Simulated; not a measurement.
# From contact to tunnelling in a linear Rb chain, part 2 of 4

Aim: how does the conductance of a linear Rb chain fall as one bond is opened?

DFT LDA, plane waves, PAW; relaxation of a chain's period (the session's first sound run).

So far. Step 2 (Relaxing the period): The cell's length comes to 4.312 Å with no moment.

### 3. The wire at its relaxed period

This step: DFT LDA, plane waves, PAW; channels and complex bands of a perfect chain.

At the relaxed period the Bloch states of the perfect chain are found at each energy: those that move forward count the open channels, and those that decay describe how a disturbance dies away inside the wire itself. An energy step of 0.035 eV is under the 0.039 eV that the program asks for its thermal average at 300 K.

Contents of input.yaml:

```yaml
crystal:
  lattice:
    - [7.5, 0.0, 0.0]
    - [0.0, 7.5, 0.0]
    - [0.0, 0.0, 4.3115827031]
  atoms:
    - { symbol: Rb, position: [0.5, 0.5, 0.0] }
kpoints:
  mp_grid: { grid: [1, 1, 19] }
scf:
  occupations: { method: fermi_dirac, width: 0.05 }
hamiltonian:
  xc: lda
output:
  transmission:
    e_range: [-2, 2]
    de: 0.035
    kmesh: [1, 1]
    reduced_basis: true
    leads: [[0, 0]]
```

On the command line:

```console
> dft run input.yaml --threads 4 --pin off --max-ram 8192MiB --backend cpu --events-out ev --progress --plain --runs-dir out
```

Numbers of over 12 decimals in the logs are rounded to 6 here.

Log:

```text
[...]
Crystal: 1 atoms, lattice volume = 242.527 Å³
Basis set: ecut = 420 eV, 4695 PW (Γ)
Bands: 9, of which v1, the nominal top of the filled ones, is band 5 counted from 1 (4 counted from 0)
Symmetry: 16 space group operations
[...]
k-points: 10 of 19
[...]
SCF iter   1: F=—  HF=-3170.572004 eV  |F-HF|=—  |Δ(HF+E_count)|=         —  Δρ=1.87e-3  dr2=2.67e-2  ethr=1.77e-3  ⟨swp⟩=7.9  Hψ=728  notcnv=0
[...]
SCF iter   6: F=-3170.573270 eV  HF=-3170.573270 eV  |F-HF|=3.23e-11  |Δ(HF+E_count)|=   4.45e-9  Δρ=6.29e-7  dr2=1.69e-9  ethr=1.11e-9  ⟨swp⟩=4.1  Hψ=394  notcnv=0
SCF 1 converged in 6 iterations: F = -3170.573270 eV  dr2 = 1.69e-9
[...]
transmission: 6 of 36 steps passed
transmission: 12 of 36 steps passed
[...]
transmission: 36 of 36 steps passed
SCF converged after 6 iterations
Free energy (F): -3170.573270 eV
[...]
Internal energy: -3170.566033 eV  (E = F + TS)
E sigma→0 (E₀):  -3170.569652 eV
Entropy (-TS):   -0.007237 eV (-7.237 meV/atom)
Fermi energy:    -1.199779 eV
[...]
--- Band table (eV; the first three rows and the last of 10) ---
[...]
--- Transmission ---
  basis      : 497 plane waves across, 6 finite elements along
  points     : 1, standing for a mesh of 1 x 1
  filling    : by the input's occupations and mesh, since the crystals that have channels conduct as metals do. If one of these is a semiconductor, that mesh has misplaced its level
  energies   : 115 from -2.000000 to 1.990000 eV about the Fermi level, 0.035000 eV apart; the leads are filled to 0.000000 eV, and channels, transmission and decay are at -0.005000 eV
  crystal 0  : Rb1, at the sites [0, 0], period 4.3116 Å: whole cells are its period
    offset         : up to 0.0000 Å between an atom of the period and one for which it stands
    filled         : 15.1 meV over the level at which it is neutral
    channels       : 1.000000e0 a spin
    conductance    : 1.3774e14 S/m² at 300 K; may be off by some 0.0 % by where its bands' edges are placed, 0.0 % from the distance to neutral
```

It took 14 s on 4 threads of Arm Neoverse N1, shared host; peak memory 0.43 GiB; 49 s of CPU time.

Reading the cycles: dr2 is the Hartree energy of the density residual (eV), the measure of convergence; HF is the Harris–Foulkes estimate of the energy, which meets the free energy F at convergence.

Numbers from this step:

```
energy at zero smearing                                  : -3170.5697 eV
channels at the energy nearest the Fermi level, one spin : 1
conductance of the lead as this run defines it           : 1.0000 G₀
band gap                                                 : 0 eV
```

Open channels of the lead, one spin against energy, zero at the Fermi level:

energy (eV), open channels of the lead, one spin and a bar:
```
   -0.705       0.00 
   -0.600       1.00 ##############################
   -0.495       1.00 ##############################
   -0.390       1.00 ##############################
   -0.285       1.00 ##############################
   -0.215       1.00 ##############################
   -0.110       1.00 ##############################
   -0.005       1.00 ##############################
    0.100       1.00 ##############################
    0.205       1.00 ##############################
    0.310       1.00 ##############################
    0.415       1.00 ##############################
    0.485       1.00 ##############################
    0.590       1.00 ##############################
    0.695       1.00 ##############################
    0.800       1.00 ##############################
    0.905       1.00 ##############################
    1.010       1.00 ##############################
    1.115       1.00 ##############################
    1.185       1.00 ##############################
    1.290       1.00 ##############################
    1.395       1.00 ##############################
    1.500       1.00 ##############################
    1.605       0.00 
    1.710       1.00 ##############################
    1.815       1.00 ##############################
    1.885       1.00 ##############################
```

The slowest values at each energy, most degenerate partners merged, listed up to 1.5 1/Å. Im kz of the slowest decaying states against energy, zero at the Fermi level:

```
energy (eV)  decay 1 (Å⁻¹)  decay 2 (Å⁻¹)  decay 3 (Å⁻¹)  decay 4 (Å⁻¹)
    -2.0000          0.466          0.845          0.965           1.05
    -1.7550          0.427          0.813          0.946           1.02
    -1.5100          0.381          0.780          0.926          0.988
    -1.2650          0.326          0.747          0.906          0.955
    -0.9850          0.241          0.709          0.881          0.915
    -0.7400          0.116          0.675          0.859          0.878
    -0.4950           0.64          0.836          0.840           1.01
    -0.2500          0.605          0.800          0.811          0.979
    -0.0050          0.568          0.757          0.785          0.942
     0.2400          0.531          0.712          0.757          0.903
     0.4850          0.491          0.664          0.728          0.862
     0.7650          0.442          0.604          0.692          0.812
     1.0100          0.395          0.545          0.657          0.763
     1.2550          0.342          0.480          0.619          0.710
     1.5000          0.279          0.403          0.576          0.650
     1.7450          0.195          0.307          0.526          0.580
```

By hand: the program gives 1.3774 × 10^14 S/m² over the cell's cross-section of 56.25 Å² = 5.625 × 10^-19 m², so one cell conducts 7.748 × 10^-5 S. Divided by G0 = 2e²/h = 7.748 × 10^-5 S this is 1.000 G0, a resistance of 12.9 kΩ.

At the computed energy nearest the Fermi level there are 1 channel a spin, and the thermal average gives 1.000 G₀.

### 4. The open system, stretch of the bond -0.2 Å

This step: DFT LDA, plane waves, PAW; transmission of a junction in a chain.

System of this step: linear Rb chain. The cell holds 12 atoms: 12 Rb. Its edges and angles: a = 7.500 Å, b = 7.500 Å, c = 51.539 Å, α = 90.0°, β = 90.0°, γ = 90.0°. Vacuum lies along a and b. The structure's axis is c.

The cell is now read as a scatterer between two semi-infinite leads, named by two sites one period apart. The scattering states in its self-consistent potential are matched to the leads' states at each energy. One point across is taken, as for a wire in vacuum.

Contents of input.yaml:

```yaml
crystal:
  lattice:
    - [7.5, 0.0, 0.0]
    - [0.0, 7.5, 0.0]
    - [0.0, 0.0, 51.5389924375]
  atoms:
    - { symbol: Rb, position: [0.5, 0.5, 0.0] }
    - { symbol: Rb, position: [0.5, 0.5, 0.083656713] }
    - { symbol: Rb, position: [0.5, 0.5, 0.167313426] }
    - { symbol: Rb, position: [0.5, 0.5, 0.250970139] }
    - { symbol: Rb, position: [0.5, 0.5, 0.334626852] }
    - { symbol: Rb, position: [0.5, 0.5, 0.418283565] }
    - { symbol: Rb, position: [0.5, 0.5, 0.498059721] }
    - { symbol: Rb, position: [0.5, 0.5, 0.581716435] }
    - { symbol: Rb, position: [0.5, 0.5, 0.665373148] }
    - { symbol: Rb, position: [0.5, 0.5, 0.749029861] }
    - { symbol: Rb, position: [0.5, 0.5, 0.832686574] }
    - { symbol: Rb, position: [0.5, 0.5, 0.916343287] }
kpoints:
  mp_grid: { grid: [1, 1, 3] }
scf:
  occupations: { method: fermi_dirac, width: 0.05 }
hamiltonian:
  xc: lda
output:
  transmission:
    e_range: [-2, 2]
    de: 0.035
    kmesh: [1, 1]
    reduced_basis: true
    leads: [[11, 0]]
  dos: { projected: true, e_range: [-4, 3] }
  write_potential: true
  write_density: true
  volumetric_format: npy
```

Log:

```text
[...]
Crystal: 12 atoms, lattice volume = 2899.068 Å³
Basis set: ecut = 420 eV, 56677 PW (Γ)
Bands: 66, of which v1, the nominal top of the filled ones, is band 54 counted from 1 (53 counted from 0)
Symmetry: 16 space group operations
[...]
k-points: 2 of 3
[...]
SCF iter   1: F=—  HF=-38046.864766 eV  |F-HF|=—  |Δ(HF+E_count)|=         —  Δρ=1.76e-3  dr2=2.32e-1  ethr=1.77e-3  ⟨swp⟩=13.5  Hψ=570  notcnv=0
[...]
SCF iter   7: F=-38046.874648 eV  HF=-38046.874648 eV  |F-HF|=1.86e-8  |Δ(HF+E_count)|=   1.39e-7  Δρ=6.98e-7  dr2=3.89e-8  ethr=9.26e-11  ⟨swp⟩=38.0  Hψ=655  notcnv=0
SCF 1 converged in 7 iterations: F = -38046.874648 eV  dr2 = 3.89e-8
[...]
transmission: 65 of 390 steps passed
transmission: 130 of 390 steps passed
[...]
transmission: 390 of 390 steps passed
SCF converged after 7 iterations
Free energy (F): -38046.874648 eV
[...]
Internal energy: -38046.793713 eV  (E = F + TS)
E sigma→0 (E₀):  -38046.834180 eV
Entropy (-TS):   -0.080935 eV (-6.745 meV/atom)
Fermi energy:    -1.205506 eV
[...]
--- Band table (eV) ---
  k-point 0: bands = [... 50 lower, -1.7838, -1.5675, -1.5592, -1.2109, -1.2051, -0.7479, -0.7418, -0.1969, ... 8 higher]
  k-point 1: bands = [... 50 lower, -1.7298, -1.6539, -1.4583, -1.3394, -1.0646, -0.9099, -0.5701, -0.3863, ... 8 higher]
--- Transmission ---
  basis      : 497 plane waves across, 65 finite elements along
  points     : 1, standing for a mesh of 1 x 1
[...]
crystal 0  : Rb1, at the sites [11, 0], period 4.3116 Å, over 51.74 Å; its Hamiltonian steps by up to 0.3 meV
[...]
filled         : 1.9 meV over the level at which it is neutral
    channels       : 1.000000e0 a spin
[...]
junction   : crystal 0 to crystal 0, -2.16 to 45.07 Å
    transmission   : 9.980990e-1 a spin
    error estimate : 2.068289e-4 a spin from the reduction of the transverse basis, at the most 1.404941e-3 at -0.565000 eV
    conductance    : 1.3748e14 S/m² at 300 K (1.3748e14 on every other energy)
    error estimate : 0.0 % from the energy spacing and 0.0 % from band edges of the leads and from resonances (wavevectors taken as independent; lower de), 0.0 % from the reduction of the transverse basis, 0.0 % from the steps of its leads' Hamiltonians or their offsets (lay more layers), 0.0 % from the distance to neutral
    resistance     : 1.4169e-5 Ω µm² beyond half of each lead's own
```

Run time: 68 s. Hardware: 4 threads; peak memory 2.3 GiB.

This step gave:

* energy at zero smearing: -38046.8342 eV
* transmission at the energy nearest the Fermi level, one spin: 0.9981
* step of the lead's Hamiltonian: 0.3 meV
* conductance of the junction: 0.9981 G₀

Transmission, one spin against energy, zero at the Fermi level:

energy (eV), transmission, one spin and a bar:
```
    -2.00       0.00 
    -1.90       0.00 
    -1.79       0.00 
    -1.69       0.00 
    -1.58       0.00 
    -1.48       0.00 
    -1.37       0.00 
    -1.23       0.00 
    -1.12       0.00 
    -1.02       0.00 
    -0.92       0.00 
    -0.81       0.00 
    -0.70       0.00 
    -0.60       0.94 ##################
    -0.49       0.98 ###################
    -0.39       0.99 ###################
    -0.28       0.99 ###################
    -0.18       1.00 ###################
    -0.07       1.00 ####################
    -0.01       1.00 ####################
     0.07       1.00 ####################
     0.17       1.00 ####################
     0.28       1.00 ####################
     0.38       1.00 ####################
     0.48       1.00 ####################
     0.59       1.00 ####################
     0.69       1.00 ####################
     0.80       1.00 ####################
     0.91       1.00 ####################
     1.01       1.00 ####################
     1.08       1.00 ####################
     1.11       1.00 ####################
     1.22       1.00 ####################
     1.36       1.00 ####################
     1.47       1.00 ###################
     1.57       0.00 
     1.68       0.00 
     1.78       1.00 ###################
     1.89       1.00 ####################
     1.99       1.53 ##############################
```

Table of open channels of the lead, one spin by energy, zero at the Fermi level:

energy (eV), open channels of the lead, one spin and a bar:
```
    -2.00       0.00 
    -1.90       0.00 
    -1.79       0.00 
    -1.69       0.00 
    -1.58       0.00 
    -1.48       0.00 
    -1.37       0.00 
    -1.23       0.00 
    -1.12       0.00 
    -1.02       0.00 
    -0.92       0.00 
    -0.81       0.00 
    -0.70       0.00 
    -0.60       1.00 ###############
    -0.49       1.00 ###############
    -0.39       1.00 ###############
    -0.28       1.00 ###############
    -0.18       1.00 ###############
    -0.07       1.00 ###############
    -0.01       1.00 ###############
     0.07       1.00 ###############
     0.17       1.00 ###############
     0.28       1.00 ###############
     0.38       1.00 ###############
     0.48       1.00 ###############
     0.59       1.00 ###############
     0.69       1.00 ###############
     0.80       1.00 ###############
     0.91       1.00 ###############
     1.01       1.00 ###############
     1.11       1.00 ###############
     1.22       1.00 ###############
     1.36       1.00 ###############
     1.47       1.00 ###############
     1.57       0.00 
     1.68       0.00 
     1.78       1.00 ###############
     1.89       1.00 ###############
     1.99       2.00 ##############################
```

Projected DOS an atom over height of the atomic layer and energy from the Fermi level. Layers: Rb Rb Rb Rb Rb Rb Rb Rb Rb Rb Rb Rb (hydrogen named only where alone); broadened by a Gaussian of 0.15 eV, since few k-points sample the long cell.

Ten even steps from '0' (0.00 states/eV) to '9' (1.41 states/eV), each cell a mean:
```
222233222222
333333333333
333333333333
444444444444
444444444444
555544555555
666666666666
999888899999
999999999999
222233222222
000000000000
000000000000
000000000000
000000000000
000000000000
000000000000
000000000000
000000000000
000000000000
000000000000
000000000000
000000000000
```
Columns: height of the atomic layer (Å) from 4.31 to 51.5; rows upwards: energy from the Fermi level (eV) from -3.98 to 1.47.

By hand: the program gives 1.3748 × 10^14 S/m² over the cell's cross-section of 56.25 Å² = 5.625 × 10^-19 m², so one cell conducts 7.733 × 10^-5 S. Divided by G0 = 2e²/h = 7.748 × 10^-5 S this is 0.998 G0, a resistance of 12.9 kΩ.

The conductance is 0.998 G₀, with 1 channel a spin open in the lead. The lead's Hamiltonian steps by 0.3 meV, which the program lets pass, though it counts in the error estimate.

### 5. Transmission, stretch of the bond 0.3 Å

The bond is now opened by 0.3 Å, the other bonds kept.

The cell differs from the one that the last finished run ended in (c 51.539 → 52.039 Å).

input.yaml, the sections that differ from step 4:

```yaml
crystal:
  lattice:
    - [7.5, 0.0, 0.0]
    - [0.0, 7.5, 0.0]
    - [0.0, 0.0, 52.0389924375]
  atoms:
    - { symbol: Rb, position: [0.5, 0.5, 0.0] }
    - { symbol: Rb, position: [0.5, 0.5, 0.082852924] }
    - { symbol: Rb, position: [0.5, 0.5, 0.165705849] }
    - { symbol: Rb, position: [0.5, 0.5, 0.248558773] }
    - { symbol: Rb, position: [0.5, 0.5, 0.331411697] }
    - { symbol: Rb, position: [0.5, 0.5, 0.414264622] }
    - { symbol: Rb, position: [0.5, 0.5, 0.502882454] }
    - { symbol: Rb, position: [0.5, 0.5, 0.585735378] }
    - { symbol: Rb, position: [0.5, 0.5, 0.668588303] }
    - { symbol: Rb, position: [0.5, 0.5, 0.751441227] }
    - { symbol: Rb, position: [0.5, 0.5, 0.834294151] }
    - { symbol: Rb, position: [0.5, 0.5, 0.917147076] }
# kpoints, scf, hamiltonian, output: as in step 4
```

Log:

```text
[...]
Crystal: 12 atoms, lattice volume = 2927.193 Å³
Basis set: ecut = 420 eV, 57293 PW (Γ)
Bands: 66, of which v1, the nominal top of the filled ones, is band 54 counted from 1 (53 counted from 0)
Symmetry: 16 space group operations
[...]
k-points: 2 of 3
[...]
SCF iter   1: F=—  HF=-38046.862799 eV  |F-HF|=—  |Δ(HF+E_count)|=         —  Δρ=1.76e-3  dr2=2.83e-1  ethr=1.77e-3  ⟨swp⟩=14.5  Hψ=630  notcnv=0
[...]
SCF iter   8: F=-38046.870839 eV  HF=-38046.870839 eV  |F-HF|=8.39e-9  |Δ(HF+E_count)|=   2.58e-9  Δρ=5.36e-7  dr2=1.41e-8  ethr=9.26e-11  ⟨swp⟩=3.0  Hψ=305  notcnv=0
SCF 1 converged in 8 iterations: F = -38046.870839 eV  dr2 = 1.41e-8
[...]
transmission: 65 of 390 steps passed
transmission: 130 of 390 steps passed
[...]
transmission: 390 of 390 steps passed
SCF converged after 8 iterations
Free energy (F): -38046.870839 eV
[...]
Internal energy: -38046.788283 eV  (E = F + TS)
E sigma→0 (E₀):  -38046.829561 eV
Entropy (-TS):   -0.082556 eV (-6.880 meV/atom)
Fermi energy:    -1.223294 eV
[...]
--- Band table (eV) ---
  k-point 0: bands = [... 50 lower, -1.7866, -1.5803, -1.5669, -1.2307, -1.2210, -0.7770, -0.7662, -0.2352, ... 8 higher]
  k-point 1: bands = [... 50 lower, -1.7365, -1.6618, -1.4710, -1.3545, -1.0854, -0.9335, -0.6000, -0.4194, ... 8 higher]
--- Transmission ---
  basis      : 497 plane waves across, 65 finite elements along
  points     : 1, standing for a mesh of 1 x 1
[...]
filled         : 1.8 meV over the level at which it is neutral
    channels       : 1.000000e0 a spin
[...]
junction   : crystal 0 to crystal 0, -2.16 to 45.57 Å
    transmission   : 9.943024e-1 a spin
[...]
conductance    : 1.3694e14 S/m² at 300 K (1.3694e14 on every other energy)
[...]
resistance     : 4.2678e-5 Ω µm² beyond half of each lead's own
```

It took 68 s on 4 threads; peak memory 2.4 GiB; 4 min of CPU time.

Numbers from this step:

```
energy at zero smearing                                      : -38046.8296 eV
transmission at the energy nearest the Fermi level, one spin : 0.9943
step of the lead's Hamiltonian                               : 0.4 meV
conductance of the junction                                  : 0.9942 G₀
```

Transmission, one spin against energy, zero at the Fermi level:

```csv
energy (eV),"transmission, one spin"
-2.00,0
-1.90,0
-1.79,0
-1.69,0
-1.58,0
-1.48,0
-1.37,0
-1.23,0
-1.12,0
-1.02,0
-0.92,0
-0.81,0
-0.70,0
-0.60,0.844
-0.49,0.949
-0.39,0.974
-0.28,0.984
-0.18,0.990
-0.07,0.993
-0.01,0.994
0.07,0.994
0.17,0.994
0.28,0.994
0.38,0.995
0.48,0.996
0.59,0.996
0.69,0.997
0.80,0.997
0.91,0.998
1.01,0.998
1.08,0.998
1.11,0.998
1.22,0.998
1.36,0.996
1.47,0.990
1.57,0
1.68,0
1.78,0.990
1.89,0.996
1.99,1.28
```

Projected DOS an atom over height of the atomic layer and energy from the Fermi level. Layers: Rb Rb Rb Rb Rb Rb Rb Rb Rb Rb Rb Rb (hydrogen named only where alone); broadened by a Gaussian of 0.15 eV, since few k-points sample the long cell.

Ten even steps from '0' (0.00 states/eV) to '9' (1.43 states/eV), each cell a mean:
```
222222222222
333333333333
333333333333
433444433433
444444444444
555555555555
666677666666
998999989999
999988999999
222111122222
000000000000
000000000000
000000000000
000000000000
000000000000
000000000000
000000000000
000000000000
000000000000
000000000000
000000000000
000000000000
```
Columns: height of the atomic layer (Å) from 4.31 to 52.0; rows upwards: energy from the Fermi level (eV) from -3.98 to 1.47.

The conductance is 0.994 G₀, with 1 channel a spin open in the lead. The conductance is 1.00 times that of the last run that gave one. The lead's Hamiltonian steps by 0.4 meV, which the program lets pass, though it counts in the error estimate.

[end of part 2 of 4]

[Logs are printed without paths, hosts, clocks, repeated set-up lines and the standing remarks that a program may print on its own settings, such as how far it seeks lower states.]

[Hosts, paths, dates, database ids (printed as entryN), source tags and the programs' standing remarks are cut or masked in the printed files.]
